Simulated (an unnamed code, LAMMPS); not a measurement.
## Finding the fault: aqueous N(CH3)4+ and TFSI-, 0.9 mol of salt per kg of water at 300 K (212 atoms)

Program: the unnamed code. The cell: 6 C, 2 N, 132 H, 2 S, 64 O and 6 F.

File input.yaml:

```yaml
crystal:
  lattice:
    - [12.97113, 0.0, 0.0]
    - [0.0, 12.97113, 0.0]
    - [0.0, 0.0, 12.97113]
  atoms:
    - { symbol: C, position: [0.58082, 0.4798, 0.77183] }
    - { symbol: "N", position: [0.658, 0.45398, 0.85233] }
    - { symbol: C, position: [0.70607, 0.34373, 0.82579] }
    - { symbol: C, position: [0.74521, 0.52895, 0.86013] }
    - { symbol: C, position: [0.6041, 0.44623, 0.94969] }
    - { symbol: H, position: [0.50738, 0.43456, 0.78602] }
    - { symbol: H, position: [0.56712, 0.56078, 0.77242] }
    - { symbol: H, position: [0.62213, 0.46917, 0.69891] }
    - { symbol: H, position: [0.63804, 0.29378, 0.80805] }
    - { symbol: H, position: [0.76069, 0.35392, 0.76334] }
    - { symbol: H, position: [0.74636, 0.31371, 0.89008] }
    - { symbol: H, position: [0.79402, 0.49582, 0.9192] }
    - { symbol: H, position: [0.78534, 0.53352, 0.79192] }
    - { symbol: H, position: [0.7097, 0.6063, 0.87442] }
    - { symbol: H, position: [0.66055, 0.41435, 0.00498] }
    - { symbol: H, position: [0.53606, 0.39752, 0.94287] }
    - { symbol: H, position: [0.57962, 0.52363, 0.96985] }
    - { symbol: "N", position: [0.22068, 0.61751, 0.03154] }
    [... 188 atom lines left out ...]
    - { symbol: O, position: [0.27002, 0.02828, 0.03992] }
    - { symbol: H, position: [0.30356, 0.0586, 0.97747] }
    - { symbol: H, position: [0.27338, 0.95135, 0.03609] }
    - { symbol: O, position: [0.45064, 0.91442, 0.67154] }
    - { symbol: H, position: [0.5098, 0.86518, 0.66715] }
    - { symbol: H, position: [0.42385, 0.92877, 0.60068] }
kpoints:
  mp_grid: { grid: [1, 1, 1] }
hamiltonian:
  xc: pbe
  dispersion: d4
scf:
  occupations: { method: fermi_dirac, width: 0.025 }
  eigensolver:
    kind:
      support_functions: { accuracy: low, density_matrix: { truncated: {} } }
  max_iter: 100
output:
  forces: true
  eigenvalues: true
  populations: true
```

Started as:

```bash
> dft run input.yaml --threads 4 --pin off --max-ram 8192MiB --backend cpu --events-out ev --progress --plain --runs-dir out
```

What it wrote:

```text
Error: 2 input errors — fix all and re-run
  1. scf.eigensolver.kind.support_functions.density_matrix.truncated with output.eigenvalues: true / output.band_residual_tolerance — output.eigenvalues: true solves for levels over bands that are not computed with a truncated density matrix; leave output.eigenvalues out, or use density_matrix: full
  2. scf.eigensolver.kind.support_functions.density_matrix.truncated with output.populations / output.dos.projected / output.hubbard — populations and occupation matrices are of bands that are not computed with a truncated density matrix; use density_matrix: full
```

Run time: 0.02 s. Hardware: 4 threads of AMD EPYC 9R45, shared host; peak memory 0.045 GiB.

Q: Name the fault and the fix.

Levels asked of a truncated density matrix: support_functions.accuracy = "low" and support_functions.density_matrix.truncated = {}.

The fix is to ask for no levels or populations, or keep the full density matrix.

The program refused it before any cycle.

[Logs are printed without paths, hosts, clocks, repeated set-up lines and the standing remarks that a program may print on its own settings, such as how far it seeks lower states.]

[Hosts, paths, dates, database ids (printed as entryN), source tags and the programs' standing remarks are cut or masked in the printed files.]
